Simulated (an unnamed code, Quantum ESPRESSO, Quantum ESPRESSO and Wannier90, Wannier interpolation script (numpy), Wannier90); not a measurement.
# Berry curvature and Hall response of free-standing triangular Ni monolayer, spacing 2.48 A

Aim: the intrinsic anomalous Hall and Nernst conductivities of free-standing triangular Ni monolayer, spacing 2.48 A, and how far they are converged.

Calculated with Quantum ESPRESSO and Wannier90; PBE, plane waves, spinors with spin–orbit coupling; Wannier interpolation.

**1. Set-up**

The cell holds 1 atom: 1 Ni. Its edges and angles: a = 2.480 Å, b = 2.480 Å, c = 14.000 Å, α = 90.0°, β = 90.0°, γ = 120.0°. model lattice. Vacuum lies along c.

Coordinates:

```cif
data_structure
_symmetry_space_group_name_H-M 'P 1'
_symmetry_Int_Tables_number 1
_cell_length_a 2.4800
_cell_length_b 2.4800
_cell_length_c 14.0000
_cell_angle_alpha 90.000
_cell_angle_beta 90.000
_cell_angle_gamma 120.000
_cell_volume 74.57
loop_
_atom_site_label
_atom_site_type_symbol
_atom_site_fract_x
_atom_site_fract_y
_atom_site_fract_z
_atom_site_occupancy
Ni1 Ni 0.00000 0.00000 0.50000 1
```

 

**2. SCF on spinors**

Anomalous and spin Hall currents need spin–orbit coupling here, so the states are spinors from the start. The run fixes the density and the energy scale for the windows of the Wannier step. With the coupling on, the direction of the moments lowers the symmetry and decides which components may be finite.

Starting order: parallel moments, majority spin along (0.00, 0.00, 1.00).

The input, scf.in:

```
&control
  calculation = 'scf', prefix = 'w', outdir = './tmp', pseudo_dir = './pseudo'
/
&system
  ibrav = 0, nat = 1, ntyp = 1
  ecutwfc = 66
  occupations = 'smearing', smearing = 'fd', degauss = 0.003675
  nbnd = 29
  noncolin = .true., lspinorb = .true.
  starting_magnetization(1) = 0.083, angle1(1) = 0.0000, angle2(1) = 0.0000
/
&electrons
  conv_thr = 1e-09, mixing_beta = 0.2, mixing_mode = 'plain', electron_maxstep = 100
/
CELL_PARAMETERS angstrom
 2.48000000 0.00000000 0.00000000
 -1.24000000 2.14774300 0.00000000
 0.00000000 0.00000000 14.00000000
ATOMIC_SPECIES
 Ni 1.0 Ni.upf
ATOMIC_POSITIONS crystal
 Ni 0.00000000 0.00000000 0.50000000
K_POINTS automatic
 10 10 1 0 0 0
```

Started as:

```bash
$ OMP_NUM_THREADS=1 mpirun -n 2 pw.x -nk 2 -in scf.in > scf.out
```

The log of the run:

```text
[excerpt: banner, timings and solver notes left out]
Program PWSCF v.7.5 starts
     bravais-lattice index     =            0
     lattice parameter (alat)  =       4.6865  a.u.
     unit-cell volume          =     503.2209 (a.u.)^3
     number of atoms/cell      =            1
     number of atomic types    =            1
     number of electrons       =        18.00
     number of Kohn-Sham states=           29
     kinetic-energy cutoff     =      66.0000  Ry
     charge density cutoff     =     264.0000  Ry
     scf convergence threshold =      1.0E-09
     mixing beta               =       0.2000
     number of iterations used =            8  plain     mixing
     Exchange-correlation= PBE
                           (   1   4   3   4   0   0   0)
     Noncollinear calculation with spin-orbit
     celldm(1)=   4.686521  celldm(2)=   0.000000  celldm(3)=   0.000000
     celldm(4)=   0.000000  celldm(5)=   0.000000  celldm(6)=   0.000000
     crystal axes: (cart. coord. in units of alat)
               a(1) = (   1.000000   0.000000   0.000000 )
               a(2) = (  -0.500000   0.866025   0.000000 )
               a(3) = (   0.000000   0.000000   5.645161 )
     reciprocal axes: (cart. coord. in units 2 pi/alat)
               b(1) = (  1.000000  0.577350 -0.000000 )
               b(2) = (  0.000000  1.154701  0.000000 )
               b(3) = (  0.000000 -0.000000  0.177143 )
     PseudoPot. # 1 for Ni read from file:
     ./pseudo/Ni.upf
     Pseudo is Norm-conserving + core correction, Zval = 18.0
     Generated using ONCVPSP code by D. R. Hamann
     atomic species   valence    mass     pseudopotential
     Ni               18.00     1.00000     Ni( 1.00)
     24 Sym. Ops., with inversion, found
   Cartesian axes
     site n.     atom                  positions (alat units)
         1        Ni     tau(   1) = (   0.0000000   0.0000000   2.8225806  )
     number of k points=    14  Fermi-Dirac smearing, width (Ry)=  0.0037
                       cart. coord. in units 2pi/alat
        k(    1) = (   0.0000000   0.0000000   0.0000000), wk =   0.0100000
        k(    2) = (   0.0000000   0.1154701   0.0000000), wk =   0.0600000
        k(    3) = (   0.0000000   0.2309401   0.0000000), wk =   0.0600000
        k(    4) = (   0.0000000   0.3464102   0.0000000), wk =   0.0600000
        k(    5) = (   0.0000000   0.4618802   0.0000000), wk =   0.0600000
        k(    6) = (   0.0000000  -0.5773503   0.0000000), wk =   0.0300000
        k(    7) = (   0.1000000   0.1732051   0.0000000), wk =   0.0600000
        k(    8) = (   0.1000000   0.2886751   0.0000000), wk =   0.1200000
[... cut ...]
          k = 0.2000 0.3464 0.0000 (  4564 PWs)   bands (ev):
  -105.4369-104.5769 -66.9681 -66.6145 -65.0634 -64.5502 -64.1656 -64.0723
    -4.3675  -4.2288  -4.0534  -3.9997  -3.6899  -3.0920  -3.0314  -2.6583
    -2.2157  -1.8457  -1.3279  -0.8378   3.9762   4.0021   6.7488   6.8132
     8.0236   8.0865   8.1704   8.2003  11.4190
          k = 0.2000 0.4619 0.0000 (  4577 PWs)   bands (ev):
  -105.4327-104.5725 -66.9864 -66.6239 -65.0879 -64.5591 -64.1909 -64.0706
    -4.5933  -4.1403  -4.0135  -3.5188  -3.2910  -3.0838  -2.9764  -2.5561
    -2.0602  -2.0593   0.7680   1.0061   6.2211   6.2343   7.7863   7.8485
     9.0837   9.1350  10.2852  10.3492  10.3806
          k = 0.2000 0.5774 0.0000 (  4594 PWs)   bands (ev):
  -105.4315-104.5712 -66.9951 -66.6296 -65.0984 -64.5645 -64.2016 -64.0725
    -4.6904  -4.1719  -4.1102  -3.3742  -3.2331  -3.0859  -2.6006  -2.5546
    -2.1553  -2.0442   2.7604   2.8455   5.2055   5.3619   8.2780   8.3354
    10.1058  10.1320  10.5525  10.5859  11.8031
          k = 0.3000 0.5196 0.0000 (  4598 PWs)   bands (ev):
  -105.4309-104.5706 -66.9984 -66.6302 -65.1041 -64.5630 -64.2093 -64.0699
    -4.2391  -3.9880  -3.7642  -3.6646  -3.5713  -3.1808  -2.9052  -2.5580
    -2.3937  -2.0324   3.4641   3.5960   6.7139   6.7983   7.5947   7.6632
     8.6342   8.6703  11.6498  11.7164  11.8309
     the Fermi energy is    -1.7920 ev
!    total energy              =    -335.30775680 Ry
     estimated scf accuracy    <          2.3E-10 Ry
     smearing contrib. (-TS)   =      -0.00145738 Ry
     internal energy E=F+TS    =    -335.30629943 Ry
     The total energy is F=E-TS. E is the sum of the following terms:
     one-electron contribution =    -944.01786312 Ry
     hartree contribution      =     470.73838112 Ry
     xc contribution           =     -42.65465121 Ry
     ewald contribution        =     180.62783378 Ry
     total magnetization       =    -0.00    -0.00     0.73 Bohr mag/cell
     absolute magnetization    =     0.93 Bohr mag/cell
     convergence has been achieved in  15 iterations
     XML data file, charge density, pseudopotentials, collected wavefunctions
     Called by init_run:
     Called by electrons:
     Called by c_bands:
     Called by *egterg:
     Called by h_psi:
                                        0.00s GPU  (     410 calls)
     General routines
     Parallel routines
=------------------------------------------------------------------------------=
   JOB DONE.
=------------------------------------------------------------------------------=
=------------------------------------------------------------------------------=
   JOB DONE.
=------------------------------------------------------------------------------=
```

Run time: 31 s. Hardware: 2 MPI ranks of Arm Neoverse V2, shared host; 62 s of CPU time.

Read from the output:

* Fermi energy: -1.792 eV
* magnetization: 0, 0, 0.73 μB
* absolute magnetization: 0.93 μB

Spin moment in the sphere by atom:

```csv
atom,x (μB),y (μB),z (μB),size
Ni1,0.000,0.000,0.817,0.817
```

The run ends ferromagnetic, in the typed pattern.

**3. Reference path**

A path that lies mostly off the mesh serves as the test of the interpolation.

The input, bands.in:

```
&control
  calculation = 'bands', prefix = 'w', outdir = './tmp', pseudo_dir = './pseudo', verbosity = 'low'
/
&system
  ibrav = 0, nat = 1, ntyp = 1
  ecutwfc = 66
  occupations = 'smearing', smearing = 'fd', degauss = 0.003675
  nbnd = 29
  noncolin = .true., lspinorb = .true.
  starting_magnetization(1) = 0.083, angle1(1) = 0.0000, angle2(1) = 0.0000
/
&electrons
  conv_thr = 1e-09, mixing_beta = 0.2, mixing_mode = 'plain', electron_maxstep = 100, diago_full_acc = .true.
/
CELL_PARAMETERS angstrom
 2.48000000 0.00000000 0.00000000
 -1.24000000 2.14774300 0.00000000
 0.00000000 0.00000000 14.00000000
ATOMIC_SPECIES
 Ni 1.0 Ni.upf
ATOMIC_POSITIONS crystal
 Ni 0.00000000 0.00000000 0.50000000
K_POINTS crystal_b
4
 0.00000000 0.00000000 0.00000000 10
 0.50000000 -0.00000000 0.00000000 10
 0.33333333 0.33333333 0.00000000 10
 0.00000000 0.00000000 0.00000000 10
```

Started as:

```bash
$ OMP_NUM_THREADS=1 mpirun -n 2 pw.x -nk 2 -in bands.in > bands.out
```

The log of the run:

```text
[excerpt: banner, timings and solver notes left out]
[banner, memory and clock lines left out]
     bravais-lattice index     =            0
     lattice parameter (alat)  =       4.6865  a.u.
     unit-cell volume          =     503.2209 (a.u.)^3
     number of atoms/cell      =            1
     number of atomic types    =            1
     number of electrons       =        18.00
     number of Kohn-Sham states=           29
     kinetic-energy cutoff     =      66.0000  Ry
     charge density cutoff     =     264.0000  Ry
     Exchange-correlation= PBE
[...]
-2.7938  -2.6641  -1.6778  -1.3968  -0.5268  -0.5239   3.0632   3.1114
     4.1035   4.1829   4.5568   4.5768   7.4738
          k = 0.0000 0.0000 0.0000 (  4497 PWs)   bands (ev):
  -105.4527-104.5933 -66.8928 -66.5742 -64.9645 -64.5079 -64.0710 -64.0645
    -7.3371  -7.2921  -3.7470  -3.5583  -3.4238  -3.0704  -3.0117  -2.8113
    -2.7240  -2.6274  -1.4444  -1.3468  -0.8729  -0.7334   2.9585   3.0061
     3.9871   4.0682   4.4547   4.4743   7.3568
     XML data file, pseudopotentials, collected wavefunctions
                                        0.00s GPU  (     775 calls)
                                        0.00s GPU  (     775 calls)
```

Run time: 35 s. Hardware: 2 MPI ranks.

**4. Non-self-consistent run**

This interface needs every point of a uniform mesh, without symmetry, and many empty states for the outer window.

The input, nscf.in:

```
&control
  calculation = 'nscf', prefix = 'w', outdir = './tmp', pseudo_dir = './pseudo', verbosity = 'low'
/
&system
  ibrav = 0, nat = 1, ntyp = 1
  ecutwfc = 66
  occupations = 'smearing', smearing = 'fd', degauss = 0.003675
  nbnd = 89
  noncolin = .true., lspinorb = .true.
  starting_magnetization(1) = 0.083, angle1(1) = 0.0000, angle2(1) = 0.0000
  nosym = .true., noinv = .true.
/
&electrons
  conv_thr = 1e-09, mixing_beta = 0.2, mixing_mode = 'plain', electron_maxstep = 100, diago_full_acc = .true.
/
CELL_PARAMETERS angstrom
 2.48000000 0.00000000 0.00000000
 -1.24000000 2.14774300 0.00000000
 0.00000000 0.00000000 14.00000000
ATOMIC_SPECIES
 Ni 1.0 Ni.upf
ATOMIC_POSITIONS crystal
 Ni 0.00000000 0.00000000 0.50000000
K_POINTS crystal
36
 0.0000000000 0.0000000000 0.0000000000 0.02777778
 0.0000000000 0.1666666667 0.0000000000 0.02777778
 0.0000000000 0.3333333333 0.0000000000 0.02777778
 ... (the rest of the uniform mesh)
```

Started as:

```bash
$ OMP_NUM_THREADS=1 mpirun -n 2 pw.x -nk 2 -in nscf.in > nscf.out
```

The log of the run:

```text
[excerpt: banner, timings and solver notes left out]
[banner, memory and clock lines left out]
     bravais-lattice index     =            0
     lattice parameter (alat)  =       4.6865  a.u.
     unit-cell volume          =     503.2209 (a.u.)^3
     number of atoms/cell      =            1
     number of atomic types    =            1
     number of electrons       =        18.00
     number of Kohn-Sham states=           89
     kinetic-energy cutoff     =      66.0000  Ry
     charge density cutoff     =     264.0000  Ry
[...]
23.2128  23.2280  23.4751  23.5017  26.4021  26.4591  26.5047  26.5952
    26.6382  26.6636  26.7478  26.8107  28.7284  28.7314  30.3527  30.4254
    30.4983  30.5476  30.9094  30.9847  31.4702  31.5450  31.6769  31.7692
    31.9422  31.9642  33.7652  33.8061  33.8284  33.9711  34.8965  34.9526
    37.9702
     the Fermi energy is    -1.8398 ev
     (compare with:    -1.7920 eV, computed in scf)
     XML data file, pseudopotentials, collected wavefunctions
                                        0.00s GPU  (    1068 calls)
                                        0.00s GPU  (    1068 calls)
```

Elapsed: 3 min, on 2 MPI ranks.

**5. Overlaps, projections and spin matrices**

Overlaps between neighbouring points give spreads and the position operator; the spin matrices serve the spin current.

The input, pw2wan.in:

```
&inputpp
  outdir = './tmp', prefix = 'w', seedname = 'w'
  write_mmn = .true., write_amn = .true., write_spn = .true., spn_formatted = .true.
/
```

Started as:

```bash
$ OMP_NUM_THREADS=1 mpirun -n 2 pw2wannier90.x -in pw2wan.in > pw2wannier90.out
```

The log of the run:

```text
[excerpt: banner, timings and solver notes left out]
[banner, memory and clock lines left out]
     Reading nscf_save data
     ./tmp/w.save/
     IMPORTANT: XC functional enforced from input :
     Exchange-correlation= PBE
                           (   1   4   3   4   0   0   0)
     Any further DFT definition will be discarded
     Please, verify this is what you really want
     Reading collected, re-writing distributed wavefunctions
      Spin CASE ( non-collinear )
  Wannier mode is: standalone
  -----------------
  *** Reading nnkp
  -----------------
[...]
0.000000    0.000000    2.822581  1  1  1    1.000000
[... cut ...]
  *** Compute  A projections
  Number of local k points =       36
  AMN calculated
  ---------------
  *** Compute  M
  ---------------
  Number of local k points =       36
  MMN calculated
  ------------------
  *** Compute  Spin
  ------------------
  Number of local k points =       36
  SPIN calculated
  *** Orbital terms are not computed
  *** SHC terms are not computed
  ----------------
  *** Write bands
  ----------------
  *** Plot info is not printed
  *** Parity info is not printed
  ------------
  *** Stop pp
  ------------
     Internal routines:
     Internal routines:
```

Run time: 32 s. Hardware: 2 MPI ranks.

**6. Wannier90**

The subspace is chosen for smoothness across the zone with the frozen states kept; with no localisation steps the functions are the projections of the trial orbitals on that subspace.

The input, w.win:

```
num_wann = 18
num_bands = 81
exclude_bands = 1-8
dis_win_max = 32.61
dis_froz_max = 1.21
dis_num_iter = 100
dis_conv_tol = 1e-7
dis_mix_ratio = 0.8
num_iter = 0
conv_tol = 1e-6
conv_window = 4
num_print_cycles = 50
guiding_centres = true
spinors = true
spn_formatted = true
write_u_matrices = true
begin projections
f=0.000000,0.000000,0.500000:s;p;d
end projections
begin unit_cell_cart
ang
 2.48000000 0.00000000 0.00000000
 -1.24000000 2.14774300 0.00000000
 0.00000000 0.00000000 14.00000000
end unit_cell_cart
begin atoms_frac
Ni 0.00000000 0.00000000 0.50000000
end atoms_frac
mp_grid = 6 6 1
begin kpoints
 0.0000000000 0.0000000000 0.0000000000
 0.0000000000 0.1666666667 0.0000000000
 0.0000000000 0.3333333333 0.0000000000
 ... (the rest of the uniform mesh)
end kpoints
```

Started as:

```bash
$ OMP_NUM_THREADS=1 mpirun -n 2 wannier90.x w > wannier90.out
```

The log of the run:

```text
[excerpt: banners, tables of k-points and intermediate centres left out]
                                    SYSTEM
                                    ------
                              Lattice Vectors (Ang)
                    a_1     2.480000   0.000000   0.000000
                    a_2    -1.240000   2.147743   0.000000
                    a_3     0.000000   0.000000  14.000000
                   Unit Cell Volume:      74.56964  (Ang^3)
                        Reciprocal-Space Vectors (Ang^-1)
                    b_1     2.533542   1.462741  -0.000000
                    b_2     0.000000   2.925483   0.000000
                    b_3     0.000000  -0.000000   0.448799
 *----------------------------------------------------------------------------*
 |   Site       Fractional Coordinate          Cartesian Coordinate (Ang)     |
 +----------------------------------------------------------------------------+
 | ni   1   0.00000   0.00000   0.50000   |    0.00000   0.00000   7.00000    |
 *----------------------------------------------------------------------------*
                                ------------
                                K-POINT GRID
                                ------------
             Grid size =  6 x  6 x  1      Total points =   36
 *---------------------------------- MAIN ------------------------------------*
 |  Number of Wannier Functions               :                18             |
 |  Number of Objective Wannier Functions     :                18             |
 |  Number of input Bloch states              :                81             |
 |  Output verbosity (1=low, 5=high)          :                 1             |
[... cut ...]
 |  Iter     Omega_I(i-1)      Omega_I(i)      Delta (frac.)   |<-- DIS
 +---------------------------------------------------------------------+<-- DIS
[... further iterations ...]
             <<<      Delta < 1.000E-07  over  3 iterations     >>>
             <<< Disentanglement convergence criteria satisfied >>>
        Final Omega_I    12.25579003 (Ang^2)
 +----------------------------------------------------------------------------+
 Writing checkpoint file w.chk... done
 *------------------------------- WANNIERISE ---------------------------------*
[... further iterations ...]
 | Iter  Delta Spread     RMS Gradient      Spread (Ang^2)  |<-- CONV
 +--------------------------------------------------------------------+<-- CONV
 Initial State
      0     0.214E+02     0.0000000000       21.4205795555  <-- CONV
 Final State
  WF centre and spread    1  ( -0.000000,  0.000000,  7.000000 )     1.84419882
  WF centre and spread    2  (  0.000000, -0.000000,  7.000000 )     1.86532835
  WF centre and spread    3  (  0.000000, -0.000000,  7.000000 )     2.27467768
  WF centre and spread    4  ( -0.000000,  0.000000,  7.000000 )     2.29684339
  WF centre and spread    5  (  0.000000,  0.000000,  7.000000 )     2.01330071
  WF centre and spread    6  (  0.000000, -0.000000,  7.000000 )     2.03593400
  WF centre and spread    7  ( -0.000000, -0.000000,  7.000000 )     2.01330067
  WF centre and spread    8  ( -0.000000, -0.000000,  7.000000 )     2.03593396
  WF centre and spread    9  (  0.000000,  0.000000,  7.000000 )     0.50210831
  WF centre and spread   10  ( -0.000000, -0.000000,  7.000000 )     0.52156224
  WF centre and spread   11  ( -0.000000, -0.000000,  7.000000 )     0.47105691
  WF centre and spread   12  ( -0.000000,  0.000000,  7.000000 )     0.50523648
  WF centre and spread   13  ( -0.000000,  0.000000,  7.000000 )     0.47105691
  WF centre and spread   14  ( -0.000000,  0.000000,  7.000000 )     0.50523648
  WF centre and spread   15  (  0.000000, -0.000000,  7.000000 )     0.51324019
  WF centre and spread   16  (  0.000000,  0.000000,  7.000000 )     0.51916213
  WF centre and spread   17  ( -0.000000, -0.000000,  7.000000 )     0.51324019
  WF centre and spread   18  ( -0.000000, -0.000000,  7.000000 )     0.51916214
  Sum of centres and spreads ( -0.000000, -0.000000,126.000000 )    21.42057956
         Spreads (Ang^2)       Omega I      =    12.255790033
        ================       Omega D      =     0.000054719
                               Omega OD     =     9.164734803
    Final Spread (Ang^2)       Omega Total  =    21.420579556
 Writing checkpoint file w.chk... done
 *---------------------------------------------------------------------------*
 |                               PLOTTING                                    |
 *---------------------------------------------------------------------------*
 All done: wannier90 exiting
```

Read from the output:

| Item | Value |
| --- | --- |
| gauge-invariant spread | 12.26 Å² |
| diagonal spread | 5.47e-5 Å² |
| off-diagonal spread | 9.165 Å² |
| total spread | 21.42 Å² |

(Continued in part 2 of 3.)

[Logs and program files are shortened in this print: banners, set-up blocks, solver, clock and traceback lines can be left out without a mark of their own.]

[Logs are printed without paths, hosts, clocks, repeated set-up lines and the standing remarks that a program may print on its own settings, such as how far it seeks lower states.]

[Hosts, paths, dates, database ids (printed as entryN), source tags and the programs' standing remarks are cut or masked in the printed files.]

[Where a cell is said to come from a database of computed structures, the database is the Materials Project.]

[Lattice constants of own cells that a recipe calls measured were typed without a cited source.]
